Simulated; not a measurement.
CdF2 (fluorite (111) film, 2 layers), computed twice by G0W0.

The cell holds 6 atoms: 4 F and 2 Cd. Cell: a = 3.810 Å, b = 3.810 Å, c = 32.100 Å, α = 90.0°, β = 90.0°, γ = 120.0°. It derives from CdF2. Vacuum lies along c.

```xyz
6
Lattice="3.8099 0.0000 0.0000 -1.9049 3.2995 0.0000 0.0000 0.0000 32.1000" Properties=species:S:1:pos:R:3
F     1.9049    1.0998   16.8196
Cd    0.0000    0.0000   17.5465
F     0.0000    2.1996   18.2679
F     0.0000    2.1996   13.8321
Cd    1.9049    1.0998   14.5535
F     0.0000    0.0000   15.2804
```

The structure was relaxed with LDA (ions only). The runs that relaxed it are not among those shown. PAW set soft_2, made with PBE.

The first (start LDA, 6×6×1 mesh, 480 empty bands, screening to 65 eV; 8 threads of Arm Neoverse V1, shared host) gave, on its mesh: starting gap 3.20 eV, G0W0 gap 6.55 eV, mean of 1 + 4πα/V (set by the cell height) 1.32, 2.6 min.

Question: The second changes empty bands from 480 to 197 and screening cutoff (eV) from 65.0 to 36. What does it give?

It gave: starting gap 3.20 eV, G0W0 gap 7.18 eV, mean of 1 + 4πα/V (set by the cell height) 1.31, 36 s. The G0W0 gap moves by +0.63 eV, +0.00 eV from the start and +0.63 eV from the correction. Σc changes by −0.41 eV at the valence top and +0.22 eV at the conduction bottom, and Σx − Vxc between them by +0.00 eV.

Limits: not at the basis limit; coarse mesh for a sheet; d shell near the gap, gap tends to lie low; no spin-orbit coupling.

[Paths, hosts, dates, memory and timing lines, banners, echoed tables and standing remarks are left out of the program output.]

[Logs are printed without paths, hosts, clocks, repeated set-up lines and the standing remarks that a program may print on its own settings, such as how far it seeks lower states.]

[Runs of the session that timed out or met a known fault of the program may be left out.]

[Cells called generated may have been cut or substituted from an entry of the Crystallography Open Database or the Materials Project.]

[Hosts, paths, dates, database ids (printed as entryN), source tags and the programs' standing remarks are cut or masked in the printed files.]
